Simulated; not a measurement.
# Simulated STM of Cu(110) with every third atom of each close-packed row removed, part 3 of 4

What would an STM show on Cu(110) with every third atom of each close-packed row removed at several biases?

Plane-wave DFT, PBE-D3(BJ), built-in PAW (the session's first sound run).

So far, work function, upper face (eV): step 2 (relaxing the slab) 4.31; step 3 (band densities for the images) 4.33.

### Step 4. Another functional: hamiltonian.xc = "r2scan"

This step: plane-wave DFT, r2SCAN, built-in PAW; Tersoff-Hamann images, but for the change named below.

The geometry is kept and the functional is r2SCAN; other changes against the main runs: but for the change named below files, cutoff 420 → 500 and no dispersion term, which doesn't act on the electrons.

File input.yaml:

```yaml
crystal:
  lattice:
    - [3.61, 0.0, 0.0]
    - [0.0, 7.6579664403, 0.0]
    - [0.0, 0.0, 22.1053109602]
  atoms:
    - { symbol: Cu, position: [0.0, 1.7e-09, 0.384522978] }
    - { symbol: Cu, position: [0.0, 0.3333333317, 0.384522978] }
    - { symbol: Cu, position: [0.0, 0.6666666667, 0.384522978] }
    - { symbol: Cu, position: [0.5, 0.1666666667, 0.442261489] }
    - { symbol: Cu, position: [0.5, 0.5000000017, 0.442261489] }
    - { symbol: Cu, position: [0.5, 0.8333333317, 0.442261489] }
    - { symbol: Cu, position: [0.0, -0.0013476097, 0.4982042563] }
    - { symbol: Cu, position: [0.0, 0.3346809431, 0.4982042563] }
    - { symbol: Cu, position: [0.0, 0.6666666667, 0.5025149922] }
    - { symbol: Cu, position: [0.5, 0.1666666667, 0.5575795012] }
    - { symbol: Cu, position: [0.5, 0.501404323, 0.5568154123] }
    - { symbol: Cu, position: [0.5, 0.8319290103, 0.5568154123] }
    - { symbol: Cu, position: [0.0, 0.0008940093, 0.6082949075] }
    - { symbol: Cu, position: [0.0, 0.332439324, 0.6082949075] }
kpoints:
  mp_grid: { grid: [16, 8, 1] }
hamiltonian:
  xc: r2scan
scf:
  occupations: { method: fermi_dirac, width: 0.05 }
  convergence: { dr2_threshold: 1.0e-09 }
  n_extra_bands: 28
efield:
  axis: 3
  dipole_correction: true
  ramp_position: 0.97
  ramp_width: 0.06
output:
  band_densities: [{ e_range: [-1.0, 0] }, { e_range: [0, 1.0] }]
  write_potential: true
  write_density: true
  volumetric_format: npy
```

Launch:

```
dft run input.yaml --threads 4 --pin off --max-ram 12288MiB --backend cpu --events-out ev --progress --plain --runs-dir out
```

Numbers of over 12 decimals in the logs are rounded to 6 here.

Output:

```text
[...]
Crystal: 14 atoms, lattice volume = 611.107 Å³
Basis set: ecut = 500 eV, 15539 PW (Γ), exchange–correlation on 108×240×648 points (64 copies of the dense FFT grid, shifted against one another)
Bands: 161, of which v1, the nominal top of the filled ones, is band 133 counted from 1 (132 counted from 0)
Symmetry: 4 space group operations
[...]
k-points: 45 of 128
[...]
SCF iter   1: F=—  HF=-92830.791729 eV  |F-HF|=—  |Δ(HF+E_count)|=         —  Δρ=2.34e-2  dr2=1.92e0  dr2_τ=1.47e-2  ethr=1.77e-3  p=0.009 e·Å  D=2.62e-3 V/Å  ΔV_dip=-0.06 eV  dr2_dipole=3.89e-4  V_vac-E_F(+/−)=4.54/4.60 eV  ⟨swp⟩=7.7  Hψ=30955  notcnv=0  defer=423
[...]
SCF iter  18: F=-92830.520599 eV  HF=-92830.520599 eV  |F-HF|=1.75e-10  |Δ(HF+E_count)|=  1.46e-10  Δρ=8.66e-8  dr2=1.27e-10  dr2_τ=2.54e-13  ethr=1.00e-12  p=0.011 e·Å  D=3.34e-3 V/Å  ΔV_dip=-0.07 eV  dr2_dipole=2.62e-12  V_vac-E_F(+/−)=4.32/4.39 eV  ⟨swp⟩=6.4  Hψ=17629  notcnv=0
SCF 1 converged in 18 iterations: F = -92830.520599 eV  dr2 = 1.27e-10
[...]
SCF converged after 18 iterations
an eigenvalue changed by more than its tolerance at an iteration that met the thresholds in force, so the SCF went on 2 times, its first undamped step at iteration 15: the last check found none over its tolerance
Free energy (F): -92830.520599 eV
[...]
Internal energy: -92830.482695 eV  (E = F + TS)
E sigma→0 (E₀):  -92830.501647 eV
Entropy (-TS):   -0.037904 eV (-2.707 meV/atom)
Fermi energy:    1.338009 eV
Dipole field:    D = 0.003338 V/Å  (p = 0.011271 e·Å, saw-weighted, corrected)
Work function:   Φ+ = 4.3159 eV   Φ− = 4.3897 eV
[...]
--- Band table (eV; the first three rows and the last of 45) ---
  k-point 0: bands = [... 129 lower, -0.1103, -0.0636, -0.0122, 0.3187, 1.8507, 1.8663, 2.5312, 4.2922, ... 24 higher]
  k-point 1: bands = [... 129 lower, -0.0700, -0.0246, 0.1044, 0.3977, 1.4640, 2.2113, 2.6804, 4.0735, ... 24 higher]
  k-point 2: bands = [... 129 lower, -0.0417, 0.2229, 0.3277, 0.8126, 1.1694, 2.4194, 3.0166, 3.1872, ... 24 higher]
  k-point 44: bands = [... 129 lower, -0.0033, 0.6745, 0.9603, 0.9976, 1.3694, 1.7696, 1.8215, 2.6084, ... 24 higher]
--- Band densities, each state counted as filled ---
  window                                       electrons  max residual (eV)  cut levels
  e_range: [-1, 0]                              4.859375             2.6e-6           0
  e_range: [0, 1]                               4.265625             4.8e-4           0
```

It took 12 min on 4 threads of Arm Neoverse V1, shared host; peak memory 7.2 GiB.

This step gave:

| Quantity | Value |
| --- | --- |
| energy at zero smearing | -92830.5016 eV |
| work function, upper face | 4.316 eV |
| work function, lower face | 4.390 eV |
| dipole along the normal | 0.01127 e·Å |
| decay constant at -1 V | 1.208 Å⁻¹ |
| decay constant at +1 V | 1.084 Å⁻¹ |
| step between the vacuum levels | -0.07378 eV |

Tip height over the top atom over a1 and a2. Constant current at the density 5.109e-05 e/Å^3, sample bias -1 V.

Ten even steps from '0' (3.12 Å) to '9' (3.68 Å), each cell a mean:
```
888888887777777777778888888
777777777666666666677777777
666666655555555555555666666
444444444433333333444444444
333332222222222222222223333
111111111100000000111111111
000000000000000000000000000
000000000000000000000000000
111111111111000011111111111
333333222222222222222233333
444444444443333334444444444
666666665555555555556666666
777777777666666666677777777
888888887777777777778888888
999999888888877888888899999
999999998888888888889999999
999999998888888888889999999
999999999888888888899999999
999999999888888888899999999
999999998888888888889999999
999999998888888888889999999
999999888888877888888899999
```
Columns: a1 from 0 to 0.963; rows upwards: a2 from 0 to 0.967.

Tip height over the top atom over a1 and a2. Constant current at the density 5.537e-05 e/Å^3, sample bias +1 V.

Ten even steps from '_' (2.92 Å) to '@' (3.74 Å), each cell a mean:
```
%%%%%%%%%%%%%%%%########################%%%%%%%%%%%%%%
########################********######################
****************++++++++++++++++++++++++**************
======================================================
::::::::::::::::::::::::::::::::::::::::::::::::::::::
......................................................
______________________________________________________
______________________________________________________
......................................................
::::::::::::--------------------------------::::::::::
======================================================
************************++++++++**********************
######################################################
%%%%%%%%%%%%%%%%%%%%################%%%%%%%%%%%%%%%%%%
@@@@@@@@@@%%%%%%%%%%%%%%%%%%%%%%%%%%%%%%%%%%%%@@@@@@@@
@@@@@@@@@@@@@@@@@@@@@@@@%%%%%%%%@@@@@@@@@@@@@@@@@@@@@@
@@@@@@@@@@@@@@@@@@@@@@@@@@@@@@@@@@@@@@@@@@@@@@@@@@@@@@
@@@@@@@@@@@@@@@@@@@@@@@@@@@@@@@@@@@@@@@@@@@@@@@@@@@@@@
@@@@@@@@@@@@@@@@@@@@@@@@@@@@@@@@@@@@@@@@@@@@@@@@@@@@@@
@@@@@@@@@@@@@@@@@@@@@@@@@@@@@@@@@@@@@@@@@@@@@@@@@@@@@@
@@@@@@@@@@@@@@@@@@@@@@%%%%%%%%%%%%@@@@@@@@@@@@@@@@@@@@
@@@@@@@@@@%%%%%%%%%%%%%%%%%%%%%%%%%%%%%%%%%%%%@@@@@@@@
```
Columns: a1 from 0 to 0.963; rows upwards: a2 from 0 to 0.967.

The work function comes to 4.32 eV, -0.01 eV from the first level.

### Step 5. Another functional: hamiltonian.xc = "lda"

This step: plane-wave DFT, LDA, built-in PAW; Tersoff-Hamann images, but for the change named below.

The geometry is kept and the functional is LDA; other changes against the main runs: but for the change named below files and no dispersion term, which doesn't act on the electrons.

Changes to input.yaml since step 4:

```diff
@@ -23,3 +23,3 @@
 hamiltonian:
-  xc: r2scan
+  xc: lda
 scf:
```

Output:

```text
[...]
Crystal: 14 atoms, lattice volume = 611.107 Å³
Basis set: ecut = 420 eV, 11881 PW (Γ)
Bands: 161, of which v1, the nominal top of the filled ones, is band 133 counted from 1 (132 counted from 0)
Symmetry: 4 space group operations
[...]
k-points: 45 of 128
[...]
SCF iter   1: F=—  HF=-91771.977370 eV  |F-HF|=—  |Δ(HF+E_count)|=         —  Δρ=1.17e-2  dr2=4.85e-1  ethr=1.77e-3  p=0.009 e·Å  D=2.62e-3 V/Å  ΔV_dip=-0.06 eV  dr2_dipole=2.46e-4  V_vac-E_F(+/−)=4.58/4.64 eV  ⟨swp⟩=7.8  Hψ=31611  notcnv=0  defer=438
[...]
SCF iter  13: F=-91771.882458 eV  HF=-91771.882458 eV  |F-HF|=3.62e-9  |Δ(HF+E_count)|=   1.78e-9  Δρ=3.72e-7  dr2=6.57e-10  ethr=1.00e-12  p=0.012 e·Å  D=3.51e-3 V/Å  ΔV_dip=-0.08 eV  dr2_dipole=2.54e-11  V_vac-E_F(+/−)=4.68/4.76 eV  ⟨swp⟩=16.6  Hψ=40711  notcnv=0
SCF 1 converged in 13 iterations: F = -91771.882458 eV  dr2 = 6.57e-10
[...]
SCF converged after 13 iterations
Free energy (F): -91771.882458 eV
[...]
Internal energy: -91771.842874 eV  (E = F + TS)
E sigma→0 (E₀):  -91771.862666 eV
Entropy (-TS):   -0.039584 eV (-2.827 meV/atom)
Fermi energy:    1.006643 eV
Dipole field:    D = 0.003506 V/Å  (p = 0.011839 e·Å, saw-weighted, corrected)
Work function:   Φ+ = 4.6792 eV   Φ− = 4.7567 eV
[...]
--- Band table (eV; the first three rows and the last of 45) ---
  k-point 0: bands = [... 129 lower, -0.3752, -0.3169, -0.2747, 0.0289, 1.4842, 1.4888, 2.1582, 3.8132, ... 24 higher]
  k-point 1: bands = [... 129 lower, -0.3332, -0.2875, -0.1706, 0.1017, 1.1092, 1.8313, 2.2968, 3.6334, ... 24 higher]
  k-point 2: bands = [... 129 lower, -0.3054, -0.0550, 0.0410, 0.4922, 0.8322, 2.0387, 2.6065, 2.7885, ... 24 higher]
  k-point 44: bands = [... 129 lower, -0.2672, 0.3655, 0.6390, 0.6950, 1.0470, 1.4522, 1.5007, 2.2882, ... 24 higher]
--- Band densities, each state counted as filled ---
  window                                       electrons  max residual (eV)  cut levels
  e_range: [-1, 0]                              5.171875             2.9e-6           0
  e_range: [0, 1]                               4.265625             4.9e-4           0
```

The job ended after 4.9 min (4 threads; peak memory 5.1 GiB; 19 min of CPU time).

Numbers from this step:

| Item | Value |
| --- | --- |
| energy at zero smearing | -91771.8627 eV |
| work function, upper face | 4.679 eV |
| work function, lower face | 4.757 eV |
| dipole along the normal | 0.01184 e·Å |
| decay constant at -1 V | 1.232 Å⁻¹ |
| decay constant at +1 V | 1.121 Å⁻¹ |
| step between the vacuum levels | -0.07749 eV |

Tip height over the top atom over a1 and a2. Constant current at the density 4.931e-05 e/Å^3, sample bias -1 V.

Values in Å, 12 rows by 16 columns, each cell a mean:
```
3.60 3.60 3.58 3.57 3.55 3.54 3.52 3.51 3.51 3.51 3.52 3.54 3.56 3.58 3.59 3.60
3.46 3.46 3.45 3.44 3.42 3.41 3.39 3.38 3.38 3.39 3.40 3.41 3.43 3.44 3.46 3.46
3.28 3.27 3.27 3.26 3.24 3.23 3.22 3.21 3.21 3.22 3.22 3.24 3.25 3.26 3.27 3.28
3.13 3.13 3.12 3.12 3.11 3.10 3.09 3.09 3.09 3.09 3.09 3.10 3.11 3.12 3.12 3.13
3.18 3.18 3.17 3.16 3.15 3.14 3.14 3.13 3.13 3.13 3.14 3.15 3.16 3.17 3.17 3.18
3.37 3.36 3.35 3.34 3.33 3.31 3.30 3.29 3.29 3.30 3.30 3.32 3.33 3.35 3.36 3.36
3.53 3.53 3.52 3.51 3.49 3.47 3.46 3.45 3.45 3.45 3.46 3.48 3.50 3.51 3.52 3.53
3.64 3.63 3.62 3.61 3.59 3.57 3.56 3.54 3.54 3.55 3.56 3.58 3.60 3.61 3.63 3.64
3.68 3.68 3.67 3.65 3.63 3.61 3.60 3.59 3.58 3.59 3.60 3.62 3.64 3.66 3.67 3.68
3.69 3.69 3.67 3.66 3.64 3.62 3.60 3.59 3.59 3.60 3.61 3.63 3.65 3.66 3.68 3.69
3.69 3.68 3.67 3.66 3.64 3.62 3.60 3.59 3.59 3.59 3.61 3.63 3.65 3.66 3.68 3.69
3.67 3.67 3.65 3.64 3.62 3.60 3.59 3.57 3.57 3.58 3.59 3.61 3.63 3.64 3.66 3.67
```
Columns: a1 from 0 to 0.96; rows upwards: a2 from 0 to 0.963.

Tip height over the top atom over a1 and a2. Constant current at the density 4.791e-05 e/Å^3, sample bias +1 V.

Values in Å, 12 rows by 16 columns, each cell a mean:
```
3.58 3.58 3.57 3.56 3.55 3.54 3.53 3.52 3.52 3.53 3.53 3.54 3.55 3.56 3.57 3.58
3.40 3.39 3.39 3.38 3.37 3.37 3.36 3.36 3.36 3.36 3.36 3.37 3.38 3.38 3.39 3.39
3.14 3.14 3.14 3.14 3.14 3.14 3.14 3.14 3.14 3.14 3.14 3.14 3.14 3.14 3.14 3.14
2.92 2.93 2.93 2.94 2.95 2.96 2.97 2.97 2.98 2.97 2.97 2.96 2.95 2.94 2.93 2.93
3.00 3.00 3.01 3.01 3.02 3.02 3.03 3.03 3.03 3.03 3.03 3.02 3.01 3.01 3.00 3.00
3.26 3.26 3.26 3.25 3.25 3.24 3.24 3.24 3.24 3.24 3.24 3.25 3.25 3.25 3.26 3.26
3.49 3.49 3.48 3.47 3.46 3.45 3.45 3.44 3.44 3.44 3.45 3.46 3.47 3.48 3.48 3.49
3.64 3.63 3.63 3.62 3.60 3.59 3.58 3.58 3.58 3.58 3.59 3.60 3.61 3.62 3.63 3.63
3.71 3.71 3.70 3.69 3.68 3.67 3.66 3.65 3.65 3.65 3.66 3.67 3.69 3.70 3.71 3.71
3.74 3.74 3.73 3.72 3.71 3.69 3.68 3.67 3.67 3.68 3.68 3.70 3.71 3.72 3.73 3.74
3.73 3.73 3.72 3.71 3.70 3.69 3.67 3.67 3.67 3.67 3.68 3.69 3.70 3.72 3.73 3.73
3.69 3.69 3.68 3.67 3.66 3.64 3.63 3.63 3.62 3.63 3.64 3.65 3.66 3.67 3.68 3.69
```
Columns: a1 from 0 to 0.96; rows upwards: a2 from 0 to 0.963.

The work function comes to 4.68 eV, +0.35 eV from the first level.

### Step 6. A changed input

This step: plane-wave DFT, PBE-D3(BJ), built-in PAW; Tersoff-Hamann images.

A run with a changed input: it repeats the earlier run that gave the images with kpoints.mp_grid.grid from [16, 8, 1] to [4, 2, 1]; its output block differs too.

Changes to input.yaml since step 5:

```diff
@@ -21,5 +21,6 @@
 kpoints:
-  mp_grid: { grid: [16, 8, 1] }
+  mp_grid: { grid: [4, 2, 1] }
 hamiltonian:
-  xc: lda
+  xc: pbe
+  dispersion: d3bj
 scf:
```

Output:

```text
[...]
Crystal: 14 atoms, lattice volume = 611.107 Å³
Basis set: ecut = 420 eV, 11881 PW (Γ)
Bands: 161, of which v1, the nominal top of the filled ones, is band 133 counted from 1 (132 counted from 0)
Symmetry: 4 space group operations
[...]
k-points: 6 of 8
[...]
SCF iter   1: F=—  HF=-92751.722047 eV  |F-HF|=—  |Δ(HF+E_count)|=         —  Δρ=3.47e-3  dr2=2.18e-1  ethr=1.77e-3  p=0.009 e·Å  D=2.62e-3 V/Å  ΔV_dip=-0.06 eV  dr2_dipole=2.01e-3  V_vac-E_F(+/−)=4.22/4.28 eV  ⟨swp⟩=7.2  Hψ=4006  notcnv=0  defer=62
[...]
SCF iter  14: F=-92751.716943 eV  HF=-92751.716943 eV  |F-HF|=3.96e-9  |Δ(HF+E_count)|=   1.83e-8  Δρ=1.97e-7  dr2=2.65e-10  ethr=1.00e-12  p=0.009 e·Å  D=2.60e-3 V/Å  ΔV_dip=-0.06 eV  dr2_dipole=1.16e-13  V_vac-E_F(+/−)=4.40/4.45 eV  ⟨swp⟩=16.5  Hψ=4271  notcnv=0
SCF 1 converged in 14 iterations: F = -92751.716943 eV  dr2 = 2.65e-10
[...]
SCF converged after 14 iterations
Free energy (F): -92751.716943 eV
[...]
Internal energy: -92751.667107 eV  (E = F + TS)
E sigma→0 (E₀):  -92751.692025 eV
Entropy (-TS):   -0.049836 eV (-3.560 meV/atom)
Fermi energy:    1.342430 eV
Dipole field:    D = 0.002602 V/Å  (p = 0.008787 e·Å, saw-weighted, corrected)
Work function:   Φ+ = 4.3951 eV   Φ− = 4.4527 eV
[...]
--- Band table (eV; the first three rows and the last of 6) ---
  k-point 0: bands = [... 129 lower, 0.0049, 0.0666, 0.1120, 0.3985, 1.8336, 1.8436, 2.5078, 4.1591, ... 24 higher]
  k-point 1: bands = [... 129 lower, 0.0781, 0.5357, 0.7219, 1.3551, 1.4291, 2.3170, 2.5078, 2.6747, ... 24 higher]
  k-point 2: bands = [... 129 lower, -0.0162, 0.3796, 0.5983, 0.9575, 1.3198, 2.5214, 2.7385, 3.1396, ... 24 higher]
  k-point 5: bands = [... 129 lower, 0.0967, 0.7306, 0.9970, 1.0554, 1.3895, 1.7681, 1.8232, 2.6137, ... 24 higher]
--- Band densities, each state counted as filled ---
  window                                       electrons  max residual (eV)  cut levels
  e_range: [-1, 0]                              5.750000             1.0e-6           0
  e_range: [0, 1]                               4.750000             3.1e-4           0
```

It took 28 s on 4 threads; peak memory 1.8 GiB; 1.7 min of CPU time.

```csv
quantity,this run,earlier run,difference
"work function, upper face (eV)",4.395,4.327,0.068
"work function, lower face (eV)",4.453,4.400,0.052
dipole along the normal (e·Å),0.008787,0.01119,-0.0024
decay constant at -1 V (Å⁻¹),1.188,1.183,0.0052
"corrugation at -1 V, setpoint from 3.5 Å (Å)",0.6425,0.6325,0.010
decay constant at +1 V (Å⁻¹),1.100,1.033,0.067
"corrugation at +1 V, setpoint from 3.5 Å (Å)",1.126,0.8700,0.26
```

What moves beyond 0.01 in its unit (for the dipole 0.5 % and 5e-5 e·Å, for corrugations under 0.1 Å a tenth of their size): dipole along the normal (-0.00241 e·Å), corrugation at +1 V, setpoint from 3.5 Å (+0.256 Å), work function, upper face (+0.068 eV), decay constant at +1 V (+0.0672 Å⁻¹) and work function, lower face (+0.0522 eV), among others.

The change shows in the results, which are not taken further.

(Continued in part 4 of 4.)

[Logs are printed without paths, hosts, clocks, repeated set-up lines and the standing remarks that a program may print on its own settings, such as how far it seeks lower states.]

[Hosts, paths, dates, database ids (printed as entryN), source tags and the programs' standing remarks are cut or masked in the printed files.]
